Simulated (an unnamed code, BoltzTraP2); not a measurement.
**NaAgBr2 (invented, alpha-NaFeO2 type): band edges, effective masses and transport**

Wanted: the gap, valleys, effective masses and constant-relaxation-time transport of NaAgBr2 (invented, alpha-NaFeO2 type).

Method: DFT PBEsol, scalar-relativistic, plane waves, PAW, in the unnamed code.

### Step 1. The structure

The structure is trigonal, space group R-3m (No. 166). Conventional cell: a = 4.306 Å, b = 4.306 Å, c = 21.096 Å, α = 90.00°, β = 90.00°, γ = 120.00°. Nearest to Na lie 6 Br at 3.04 Å. Nearest to Ag lie 6 Br at 3.04 Å. Nearest to Br lie 3 Ag at 3.04 Å and 3 Na at 3.04 Å. Farther neighbours and most contacts between anions are not listed.

### Step 2. A first look on a coarse mesh

A coarse mesh with broad smearing shows cheaply whether there is a gap and how far the cell is from rest. The later settings follow from it.

input.yaml

```yaml
crystal:
  lattice:
    - [2.15314, 1.243116, 7.032126]
    - [-2.15314, 1.243116, 7.032126]
    - [0.0, -2.486232, 7.032126]
  atoms:
    - { symbol: Na, position: [1.0, 0.0, 0.0] }
    - { symbol: Ag, position: [0.5, 0.5, 0.5] }
    - { symbol: Br, position: [0.25, 0.25, 0.25] }
    - { symbol: Br, position: [0.75, 0.75, 0.75] }
kpoints:
  mp_grid: { grid: [6, 6, 6] }
hamiltonian:
  xc: pbesol
scf:
  occupations: { method: gaussian, width: 0.1 }
output:
  forces: true
  stress: true
  eigenvalues: true
```

Run with:

```console
$ dft run input.yaml --threads 2 --pin off --max-ram 5120MiB --backend cpu --events-out ev --progress --plain --runs-dir out
```

Numbers of over 12 decimals in the logs are rounded to 6 here.

The log of the run:

```text
basis.fft_grid_basis auto: the FFT boxes are laid along the combinations [[1, 0, -1], [0, 1, -1], [0, 0, 1]] of the cell's own vectors, 4.306, 4.306 and 7.459 Å long. The dense box has 30×30×50 points. Along the cell's own vectors, as sized, it would have 50×50×50, 2.78 times as many. Of the 12 symmetry operations that the crystal satisfies within crystal.symmetry.tolerance (time reversal apart; of a slab, those that [...]
Engine: dft, x86_64-unknown-linux-gnu
Pseudopotentials: kind: paw
Pseudopotential: Na, paw, valence charge 9, recommended cutoff 420 eV (normal), Na.paw
Pseudopotential: Ag, paw, valence charge 19, recommended cutoff 420 eV (normal), Ag.paw
Pseudopotential: Br, paw, valence charge 7, recommended cutoff 420 eV (normal), Br.paw
Functional definition: PBEsol
  exchange = pbesol_x
  correlation = pbesol_c
Crystal: 4 atoms, lattice volume = 112.933 Å³
Basis set: ecut = 420 eV, 2171 PW (Γ), FFT grids on a1−a3, a2−a3, a3, exchange–correlation on 60×60×100 points (8 copies of the dense FFT grid, shifted against one another)
Bands: 26, of which v1, the nominal top of the filled ones, is band 21 counted from 1 (20 counted from 0)
Symmetry: 12 space group operations
Space group: R-3m (ITA 166), of the structure as read, at distance tolerance 4.8e-5 Å
k-points: 32 of 216
Non-local potential: Na, projectors of the file, l = 0: 3, l = 1: 2, l = 2: 1
Non-local potential: Ag, projectors of the file, l = 0: 3, l = 1: 2, l = 2: 2, l = 3: 1
Non-local potential: Br, projectors of the file, l = 0: 2, l = 1: 2, l = 2: 2
PAW form: soft (Blöchl's): semilocal exchange-correlation on the pseudo side does not see the compensation charge
PAW frozen core: Na, regenerated for the run's functional, and the local potential with it (the file was generated under x = pbe(κ = 0.804, μ = 0.219515), c = pbe(β = 0.066725))
PAW frozen core: Ag, regenerated for the run's functional, and the local potential with it (the file was generated under x = pbe(κ = 0.804, μ = 0.219515), c = pbe(β = 0.066725))
PAW frozen core: Br, regenerated for the run's functional, and the local potential with it (the file was generated under x = pbe(κ = 0.804, μ = 0.219515), c = pbe(β = 0.066725))
PAW one-centre angular grid: Na, 110 points (default); XC on 64 Gauss nodes
PAW one-centre angular grid: Ag, 590 points (default); XC on 64 Gauss nodes
PAW one-centre angular grid: Br, 110 points (default); XC on 64 Gauss nodes
Initial density: superposition of atomic densities (neutral atoms: chi_scale 0, normalization atom), corrected by the library's trained network
Initial wavefunctions: pseudopotential atomic-orbital guess
Functional: x = pbesol(κ = 0.804, μ = 0.123457), c = pbesol(β = 0.046)
SCF iter   1: F=—  HF=-14474.417818 eV  |F-HF|=—  |Δ(HF+E_count)|=         —  Δρ=3.80e-3  dr2=1.79e-2  ethr=1.77e-3  ⟨swp⟩=6.1  Hψ=3531  notcnv=0
preconditioner: auto → Resta (q_TF=auto, 2.314 Å⁻¹)  ε∞=4.4  [insulator: Δε(μ)=1.899 eV  Ē_g=9.643 eV  σ=0.100 eV  W_gap=1.00  n_scr=28 (ndim 8)  ℏωp=17.8 eV  f_vac=0.049  D(μ)=0.00/eV (n_scr^D=0)  ε∞_Penn≈4.4]
SCF iter   2: F=—  HF=-14474.413657 eV  |F-HF|=—  |Δ(HF+E_count)|=   4.16e-3  Δρ=1.29e-3  dr2=2.78e-3  ethr=4.26e-5  ⟨swp⟩=2.3  Hψ=1610  notcnv=0  defer=1
SCF iter   3: F=—  HF=-14474.413168 eV  |F-HF|=—  |Δ(HF+E_count)|=   4.88e-4  Δρ=5.22e-4  dr2=3.64e-4  ethr=6.62e-6  ⟨swp⟩=2.5  Hψ=1170  notcnv=0
automatic band count: iteration 3 solves 25 bands in place of 26: the levels show a gap, and the empty bands left out lie too high to hold charge; the band table lists the bands solved (type scf.n_extra_bands for more)
SCF iter   4: F=—  HF=-14474.413184 eV  |F-HF|=—  |Δ(HF+E_count)|=   1.51e-5  Δρ=1.55e-4  dr2=2.50e-5  ethr=8.66e-7  ⟨swp⟩=2.0  Hψ=1049  notcnv=0
SCF iter   5: F=—  HF=-14474.413214 eV  |F-HF|=—  |Δ(HF+E_count)|=   3.04e-5  Δρ=4.28e-5  dr2=1.87e-6  ethr=5.95e-8  ⟨swp⟩=2.2  Hψ=1303  notcnv=0
SCF iter   6: F=—  HF=-14474.413216 eV  |F-HF|=—  |Δ(HF+E_count)|=   2.37e-6  Δρ=1.36e-5  dr2=2.06e-7  ethr=4.45e-9  ⟨swp⟩=2.0  Hψ=1311  notcnv=0
SCF iter   7: F=-14474.413217 eV  HF=-14474.413217 eV  |F-HF|=1.33e-8  |Δ(HF+E_count)|=   4.81e-7  Δρ=2.45e-6  dr2=8.67e-9  ethr=2.38e-10  ⟨swp⟩=6.5  Hψ=3446  notcnv=0
SCF 1 converged in 7 iterations: F = -14474.413217 eV  dr2 = 8.67e-9
  greatest PAW one-centre occupation: 1.001 electrons in one spin orbital (limit 2), on the Ag atom at site 1 (counted from 0), in its partial waves of l = 0
SCF converged after 7 iterations
Free energy (F): -14474.413217 eV
Harris-Foulkes:  -14474.413217 eV  (|F-HF|=1.33e-8)
Internal energy: -14474.413217 eV  (E = F + TS)
E sigma→0 (E₀):  -14474.413217 eV
Fermi energy:    4.249239 eV
--- Per-component energies (eV) ---
  E_band       = -677.991546
  E_kinetic    = 912.996091
  E_local      = -5487.844879  (includes V_loc(G=0)·N_el)
  E_nonlocal   = 343.340951
  E_hartree    = 2259.929077
  E_xc         = -741.450139
  E_vxc        = -486.782410  (∫ρ·V_xc dr)
  E_paw        = -8497.629585  (= ΣΔE_a)
  E_vpaw       = -479.561857  (= ΣTr[D̂ρ^β])
  E_aug_tail   = 0.000248  (compensation charges beyond the density's cutoff)
  E_ewald      = -3264.316953
  E_core_change = 0.561973  (= ΣΔE_core)
  E_smearing   = -0.000000  (= −TS)
  E_closure    = 0.000000  (closes the sum)
  Σ components = -14474.413217   (vs F -14474.413217, Δ=0.00e0)
--- Forces (eV/Å), atoms counted from 1 ---
  atom   1  Na     0.00000000     0.00000000    -0.00000000
  atom   2  Ag    -0.00000000    -0.00000000    -0.00000000
  atom   3  Br    -0.00000000    -0.00000000    -0.44201221
  atom   4  Br     0.00000000     0.00000000     0.44201221
  max |Σ_I F_I| component: 1.58e-30 eV/Å
--- Stress (GPa, compression-positive) ---
       -3.562359       0.000000      -0.000000
        0.000000      -3.562359      -0.000000
       -0.000000      -0.000000      -3.938441
  P = ⅓ Tr σ = -3.6877 GPa (-36.877 kbar)
--- Band table (eV; the first three rows and the last of 32) ---
  k-point 0: bands = [... 17 lower, 2.4695, 2.4695, 3.1745, 3.1745, 5.2214, 8.0809, 10.7951, 11.1537]
  k-point 1: bands = [... 17 lower, 2.2607, 2.4477, 3.0120, 3.1075, 6.0731, 8.8065, 9.6484, 11.4939]
  k-point 2: bands = [... 17 lower, 2.1115, 2.2434, 2.9100, 3.0529, 7.0858, 8.8641, 10.1196, 10.7231]
  k-point 31: bands = [... 17 lower, 2.3440, 2.3440, 3.2734, 3.2734, 6.5144, 7.5171, 11.0560, 11.2607]
```

The job ended after 1.6 s (2 threads of Intel Xeon Platinum 8488C (Sapphire Rapids), shared host; peak memory 0.45 GiB).

The column dr2 measures how far the density is from self-consistency, as an energy; F and HF (Harris–Foulkes) agree once it is small.

Numbers from this step:

| Property | Result |
| --- | --- |
| free energy | -14474.4132 eV |
| pressure | -3.688 GPa |
| energy per atom | -3618.6033 eV |
| volume per atom | 28.23 Å³ |
| VBM k | -0.5, -0.5, -0.5 |
| CBM k | 0, 0, 0 |
| gap on the ground-state mesh | 1.948 eV |
| direct gap on the ground-state mesh | 2.047 eV |

Force by atom:

| atom | x (eV/Å) | y (eV/Å) | z (eV/Å) | size |
| --- | --- | --- | --- | --- |
| Na1 | 0.000 | 0.000 | 0.000 | 0.000 |
| Ag2 | 0.000 | 0.000 | 0.000 | 0.000 |
| Br3 | 0.000 | 0.000 | -0.442 | 0.442 |
| Br4 | 0.000 | 0.000 | 0.442 | 0.442 |

The cell starts stretched (-3.7 GPa), and the mesh shows a gap of 1.95 eV.

### Step 3. Relaxation

Band edges move by tens of meV for each per cent of volume, so cell and ions are relaxed before anything is read from the bands.

input.yaml, the sections that differ from step 2:

```yaml
kpoints:
  mp_grid: { grid: [9, 9, 9] }
scf:
  occupations: { method: gaussian, width: 0.02 }
output:
  forces: true
  stress: true
  eigenvalues: true
  write_density: true
  write_potential: true
  elf: true
  volumetric_format: npy
relax:
  adjacent_minimum: "off"
  f_tol: 0.005
  max_steps: 80
  cell: { stress_tol: 0.05 }
# crystal, hamiltonian: as in step 2
```

The log of the run:

```text
[...]
Crystal: 4 atoms, lattice volume = 112.933 Å³
Basis set: ecut = 420 eV, 2171 PW (Γ), FFT grids on a1−a2, a2, −a2+a3, exchange–correlation on 60×100×60 points (8 copies of the dense FFT grid, shifted against one another)
Bands: 26, of which v1, the nominal top of the filled ones, is band 21 counted from 1 (20 counted from 0)
Symmetry: 12 space group operations
[...]
k-points: 85 of 729
[...]
SCF iter   1: F=—  HF=-14474.418042 eV  |F-HF|=—  |Δ(HF+E_count)|=         —  Δρ=3.80e-3  dr2=1.79e-2  ethr=1.77e-3  ⟨swp⟩=6.2  Hψ=9923  notcnv=0
[...]
SCF iter   7: F=-14474.413405 eV  HF=-14474.413405 eV  |F-HF|=1.38e-8  |Δ(HF+E_count)|=   5.03e-7  Δρ=2.51e-6  dr2=8.99e-9  ethr=2.38e-10  ⟨swp⟩=13.1  Hψ=16532  notcnv=0
SCF 1 converged in 7 iterations: F = -14474.413405 eV  dr2 = 8.99e-9
[...]
relax step   1: F+E_penalty+E_count = -14474.41340545 eV  Δ(F+E_penalty+E_count) = +0.000e0 eV  max|allowed force component| = 4.421e-1 eV/Å  Δτ_max = 0.0000 Å  P = -3.689 GPa  Ω = 112.933 Å³  (7 SCF iters, dr2 threshold 1.00e-7 eV, accepted)
Crystal: 4 atoms, lattice volume = 100.635 Å³
Basis set: ecut = 420 eV, 1937 PW (Γ), FFT grids on a1−a2, a2, −a2+a3, exchange–correlation on 60×100×60 points (8 copies of the dense FFT grid, shifted against one another)
[...]
iter 1 solved again at ethr=1.63e-4 eV; its pass at ethr=3.10e-3 eV (dr2=6.85e-2 eV) is discarded
[...]
SCF iter   7: F=-14474.661494 eV  HF=-14474.661494 eV  |F-HF|=6.78e-8  |Δ(HF+E_count)|=   2.43e-7  Δρ=6.26e-6  dr2=3.89e-8  ethr=9.52e-10  ⟨swp⟩=7.5  Hψ=15859  notcnv=0
SCF 2 converged in 7 iterations: F = -14474.661494 eV  dr2 = 3.89e-8
relax step   2: F+E_penalty+E_count = -14474.66149400 eV  Δ(F+E_penalty+E_count) = -2.481e-1 eV  max|allowed force component| = 1.251e-1 eV/Å  Δτ_max = 0.1451 Å  P = -0.705 GPa  Ω = 100.635 Å³  energy of the carried Pulay correction = +1.337e-3 eV  (7 SCF iters, dr2 threshold 4.00e-7 eV, accepted)
Crystal: 4 atoms, lattice volume = 96.964 Å³
Basis set: ecut = 420 eV, 1889 PW (Γ), FFT grids on a1−a2, a2, −a2+a3, exchange–correlation on 60×100×60 points (8 copies of the dense FFT grid, shifted against one another)
[...]
SCF iter   6: F=-14474.674977 eV  HF=-14474.674977 eV  |F-HF|=4.70e-8  |Δ(HF+E_count)|=   4.12e-7  Δρ=8.18e-6  dr2=6.76e-8  ethr=9.52e-10  ⟨swp⟩=11.0  Hψ=16817  notcnv=0
SCF 3 converged in 6 iterations: F = -14474.674977 eV  dr2 = 6.76e-8
relax step   3: F+E_penalty+E_count = -14474.67497729 eV  Δ(F+E_penalty+E_count) = -1.348e-2 eV  max|allowed force component| = 2.750e-3 eV/Å  Δτ_max = 0.0509 Å  P = +0.228 GPa  Ω = 96.964 Å³  energy of the carried Pulay correction = +1.767e-3 eV  (6 SCF iters, dr2 threshold 4.00e-7 eV, accepted)
[...]
relax step   4: F+E_penalty+E_count = -14474.67573798 eV  Δ(F+E_penalty+E_count) = -7.607e-4 eV  max|allowed force component| = 7.875e-3 eV/Å  Δτ_max = 0.0024 Å  P = -0.029 GPa  Ω = 97.671 Å³  energy of the carried Pulay correction = +1.683e-3 eV  (5 SCF iters, dr2 threshold 2.42e-7 eV, accepted)
[...]
relax step   5: F+E_penalty+E_count = -14474.67595626 eV  Δ(F+E_penalty+E_count) = -2.183e-4 eV  max|allowed force component| = 2.493e-3 eV/Å  Δτ_max = 0.0028 Å  P = -0.020 GPa  Ω = 97.663 Å³  energy of the carried Pulay correction = +1.684e-3 eV  (5 SCF iters, dr2 threshold 3.81e-8 eV, accepted)
[...]
relax step   6: F+E_penalty+E_count = -14474.67600404 eV  Δ(F+E_penalty+E_count) = -4.778e-5 eV  max|allowed force component| = 4.881e-5 eV/Å  Δτ_max = 0.0009 Å  P = -0.001 GPa  Ω = 97.581 Å³  energy of the carried Pulay correction = +1.693e-3 eV  (4 SCF iters, dr2 threshold 7.40e-9 eV, accepted)
Basis set: ecut = 420 eV, 1887 PW (Γ), FFT grids on a1−a2, a2, −a2+a3, exchange–correlation on 60×96×60 points (8 copies of the dense FFT grid, shifted against one another)
[...]
SCF iter   6: F=-14474.673967 eV  HF=-14474.673967 eV  |F-HF|=1.27e-11  |Δ(HF+E_count)|=  6.00e-11  Δρ=1.00e-7  dr2=1.32e-11  ethr=1.00e-12  ⟨swp⟩=6.0  Hψ=10286  notcnv=0
SCF 7 converged in 6 iterations: F = -14474.673967 eV  dr2 = 1.32e-11
relax step   7: F+E_penalty+E_count = -14474.67396676 eV  Δ(F+E_penalty+E_count) = +2.037e-3 eV  max|allowed force component| = 7.504e-5 eV/Å  Δτ_max = 0.0000 Å  P = +0.002 GPa  Ω = 97.581 Å³  stress off target by 6.34e-3 GPa  SCF on the basis re-selected at this cell (its energy is not comparable with the rows above)  (6 SCF iters)
basis re-selected at this cell: Δ(F+E_penalty+E_count) = +2.037e-3 eV, ΔP = +0.003 GPa vs the last step (what re-selecting the basis moved, of the pressure what is left beyond the Pulay correction that the steps carried, after the strain that the cell walked since its last selection, with what the two solves' SCF thresholds leave and, on support functions, any second-order correction that the steps lacked; it is no measure of the basis error at this ecutwfc). The dense FFT grid was sized anew with the basis: this SCF ran on 30×48×30 points, the steps before it on 30×50×30, so part of this shift can come from that change (see relax.cell in the input reference). [rest of the remark cut]
SCF converged after 6 iterations
Free energy (F): -14474.673967 eV
[...]
Internal energy: -14474.673967 eV  (E = F + TS)
E sigma→0 (E₀):  -14474.673967 eV
Fermi energy:    6.172195 eV
[...]
--- Forces (eV/Å), atoms counted from 1 ---
  atom   1  Na     0.00000000     0.00000000     0.00000000
  atom   2  Ag     0.00000000     0.00000000     0.00000000
  atom   3  Br     0.00000000    -0.00000000     0.00007504
  atom   4  Br     0.00000000     0.00000000    -0.00007504
  max |Σ_I F_I| component: 1.68e-29 eV/Å
--- Stress (GPa, compression-positive) ---
        0.006162       0.000000       0.000000
        0.000000       0.006162      -0.000000
        0.000000      -0.000000      -0.006338
  P = ⅓ Tr σ = 0.0020 GPa (0.020 kbar)
--- Band table (eV; the first three rows and the last of 85) ---
  k-point 0: bands = [... 17 lower, 3.8585, 4.0276, 5.0651, 5.0651, 7.1726, 9.5513, 12.6581, 12.6581, ... 1 higher]
  k-point 1: bands = [... 17 lower, 3.8843, 3.9587, 4.8979, 5.0159, 7.6974, 9.9801, 11.8887, 12.8979, ... 1 higher]
  k-point 2: bands = [... 17 lower, 3.7305, 3.8452, 4.7052, 4.9380, 8.7323, 10.5630, 11.4691, 13.1503, ... 1 higher]
  k-point 84: bands = [... 17 lower, 3.7553, 3.9213, 4.8791, 5.1332, 8.9355, 9.7826, 12.3902, 12.5814, ... 1 higher]
--- Relaxed structure (6 steps of the walk, 6 accepted, 1 SCFs on fresh bases) ---
  F+E_penalty+E_count = -14474.67396676 eV   max|allowed force component| = 7.504e-5 eV/Å   (the final SCF, on the basis selected at the relaxed cell)
  cell:  # Å, volume = 97.5812 Å³
    - [2.071960, 1.196246, 6.561649]
    - [-2.071960, 1.196246, 6.561649]
    - [-2.7223068262272895e-17, -2.392493, 6.561649]
  atoms:
    - { symbol: Na, position: [1.0, 1.1102230246251565e-16, -5.551115123125783e-17] }
    - { symbol: Ag, position: [0.500000, 0.500000, 0.500000] }
    - { symbol: Br, position: [0.245335, 0.245335, 0.245335] }
    - { symbol: Br, position: [0.754665, 0.754665, 0.754665] }
```

Elapsed: 34 s, on 2 threads; peak memory 0.58 GiB.

Relaxation path:

| step | energy less that of the first step (eV) | largest force component (eV/Å) | pressure (GPa) | volume (Å³) |
| --- | --- | --- | --- | --- |
| 1 | 0.0000 | 0.4421 | -3.69 | 112.93 |
| 2 | -0.2481 | 0.1251 | -0.70 | 100.64 |
| 3 | -0.2616 | 0.0027 | 0.23 | 96.96 |
| 4 | -0.2623 | 0.0079 | -0.03 | 97.67 |
| 5 | -0.2626 | 0.0025 | -0.02 | 97.66 |
| 6 | -0.2626 | 0.0000 | 0.00 | 97.58 |
| 7* | -0.2606 | 0.0001 | 0.00 | 97.58 |

Relaxation steps marked * repeat the geometry before them on a plane-wave basis chosen anew for their cell, so energy and pressure can jump there.

Forces are held to the 12 operations that the run works with; a distortion that breaks them can't arise in this run.

| conventional cell, symmetrised | before | after | change |
| --- | --- | --- | --- |
| a (Å) | 4.306 | 4.144 | -3.8 % |
| b (Å) | 4.306 | 4.144 | -3.8 % |
| c (Å) | 21.096 | 19.685 | -6.7 % |
| volume (Å³/atom) | 28.23 | 24.40 | -13.6 % |

The atoms that moved most (Å, as changes of fractional coordinates times the final cell):

| atom | dx | dy | dz | length |
| --- | --- | --- | --- | --- |
| Br4 | 0.000 | 0.000 | 0.092 | 0.092 |
| Br3 | 0.000 | 0.000 | -0.092 | 0.092 |

Final coordinates:

```cif
data_structure
_symmetry_space_group_name_H-M 'P 1'
_symmetry_Int_Tables_number 1
_cell_length_a 6.9842
_cell_length_b 6.9842
_cell_length_c 6.9842
_cell_angle_alpha 34.515
_cell_angle_beta 34.515
_cell_angle_gamma 34.515
_cell_volume 97.58
loop_
_atom_site_label
_atom_site_type_symbol
_atom_site_fract_x
_atom_site_fract_y
_atom_site_fract_z
_atom_site_occupancy
Na1 Na 0.00000 0.00000 0.00000 1
Ag2 Ag 0.50000 0.50000 0.50000 1
Br3 Br 0.24534 0.24534 0.24534 1
Br4 Br 0.75466 0.75466 0.75466 1
```

This step gave:

```
free energy                         : -14474.6740 eV
pressure                            : 0.001995 GPa
energy per atom                     : -3618.6685 eV
volume per atom                     : 24.40 Å³
VBM k                               : 0.4444, 0.4444, 0.4444
gap on the ground-state mesh        : 2.001 eV
direct gap on the ground-state mesh : 2.107 eV
```

Valence density in the ac plane of the cell as run, not the conventional one, at fractional y = 0.000, with atoms of Na within 0.2 Å of it. It is the smooth field of the valence electrons, not physical close to the nuclei.

Values in e/Å³, 10 rows by 16 columns, each cell a mean:
```
11  9  2  0  0  0  0  0  0  0  0  0  0  0  0  3
 0  2  1  0  0  0  0  0  0  0  0  0  0  0  0  0
 0  0  0  0  0  0  0  0  1  1  0  0  0  0  0  0
 0  0  0  0  0  0  0  0  0  1  1  1  0  0  0  0
 0  0  0  0  0  0  0  0  0  0  0  1  1  0  0  0
 0  0  0  0  1  1  0  0  0  0  0  0  0  0  0  0
 0  0  0  0  0  1  1  0  0  0  0  0  0  0  0  0
 0  0  0  0  0  0  0  1  0  0  0  0  0  0  0  0
 0  0  0  0  0  0  0  0  0  0  0  0  0  1  3  2
10  1  0  0  0  0  0  0  0  0  0  0  0  0  5 14
```
Columns run along a (7.0 Å), rows up along c (7.0 Å). Atoms in or near the plane, at fractional coordinates: Na at (0.00, 0.00).

Electrostatic potential energy in the ac plane of the cell as run, not the conventional one, at fractional y = 0.000, with atoms of Na within 0.2 Å of it. With pseudopotentials it is smooth inside the atoms' cores, unlike the true potential.

Ten even steps from '_' (-32 eV) to '@' (11 eV), each cell a mean:
```
____--%%@@@@@@@@@@@@@@@@@@@@@@@@@@##..
::____**%%@@@@@@@@@@@@@@@@@@@@@@@@@@##
##==::++%%@@@@@@@@@@@@@@@@@@@@@@@@@@@@
@@%%######%%@@@@%%%%%%@@@@@@@@@@@@@@@@
@@@@%%%%%%%%@@@@@@%%####%%@@@@@@@@@@@@
@@@@@@@@@@@@@@@@@@%%##++**%%@@@@@@@@@@
@@@@@@@@@@@@@@@@@@@@%%**++**%%@@@@@@@@
@@@@@@@@@@@@@@@@@@@@@@%%**++##@@@@@@@@
@@@@@@%%%%@@@@@@@@@@@@@@%%####%%@@@@@@
@@@@@@%%%%%%%%@@@@@@@@@@@@%%%%%%@@@@@@
@@@@@@@@%%**##%%@@@@@@@@@@@@@@%%@@@@@@
@@@@@@@@%%##++**%%@@@@@@@@@@@@@@@@@@@@
@@@@@@@@@@%%**++##%%@@@@@@@@@@@@@@@@@@
@@@@@@@@@@@@%%##**%%@@@@@@@@%%%%@@@@@@
@@@@@@@@@@@@@@%%%%%%%%@@@@@@%%##%%%%@@
@@@@@@@@@@@@@@@@@@%%%%@@@@@@%%##++**%%
##@@@@@@@@@@@@@@@@@@@@@@@@@@%%##::__--
::##@@@@@@@@@@@@@@@@@@@@@@@@@@%%==____
__::##@@@@@@@@@@@@@@@@@@@@@@@@@@##::__
```
Columns run along a (7.0 Å; values clipped at the 3rd and 97th percentile), rows up along c (7.0 Å). Atoms in or near the plane, at fractional coordinates: Na at (0.00, 0.00).

ELF in the ac plane of the cell as run, not the conventional one, at fractional y = 0.000, with atoms of Na within 0.2 Å of it. It is the smooth field of the valence electrons, not physical close to the nuclei.

Values, 10 rows by 16 columns, each cell a mean:
```
0.45 0.52 0.43 0.07 0.18 0.44 0.47 0.35 0.18 0.08 0.07 0.09 0.07 0.02 0.09 0.39
0.16 0.38 0.50 0.26 0.05 0.37 0.68 0.74 0.67 0.48 0.23 0.08 0.03 0.02 0.02 0.03
0.18 0.16 0.09 0.07 0.02 0.08 0.48 0.76 0.84 0.82 0.71 0.44 0.17 0.05 0.04 0.10
0.30 0.53 0.57 0.43 0.23 0.07 0.10 0.42 0.74 0.84 0.86 0.81 0.61 0.27 0.07 0.08
0.13 0.44 0.71 0.79 0.76 0.60 0.29 0.09 0.26 0.60 0.80 0.84 0.82 0.66 0.32 0.09
0.07 0.14 0.45 0.75 0.84 0.84 0.77 0.53 0.18 0.11 0.34 0.62 0.75 0.75 0.60 0.29
0.16 0.05 0.11 0.37 0.68 0.83 0.86 0.83 0.67 0.30 0.05 0.07 0.21 0.39 0.49 0.40
0.11 0.05 0.03 0.07 0.22 0.51 0.74 0.82 0.81 0.68 0.28 0.03 0.08 0.14 0.10 0.11
0.12 0.02 0.02 0.03 0.04 0.09 0.26 0.49 0.66 0.69 0.57 0.17 0.10 0.49 0.54 0.37
0.44 0.32 0.04 0.05 0.12 0.13 0.09 0.09 0.18 0.31 0.39 0.29 0.08 0.16 0.51 0.41
```
Columns run along a (7.0 Å), rows up along c (7.0 Å). Atoms in or near the plane, at fractional coordinates: Na at (0.00, 0.00).

(Continued in part 2 of 3.)

[Launcher and loader lines and one remark on files are left out of these logs.]

[Logs are printed without paths, hosts, clocks, repeated set-up lines and the standing remarks that a program may print on its own settings, such as how far it seeks lower states.]

[Hosts, paths, dates, database ids (printed as entryN), source tags and the programs' standing remarks are cut or masked in the printed files.]
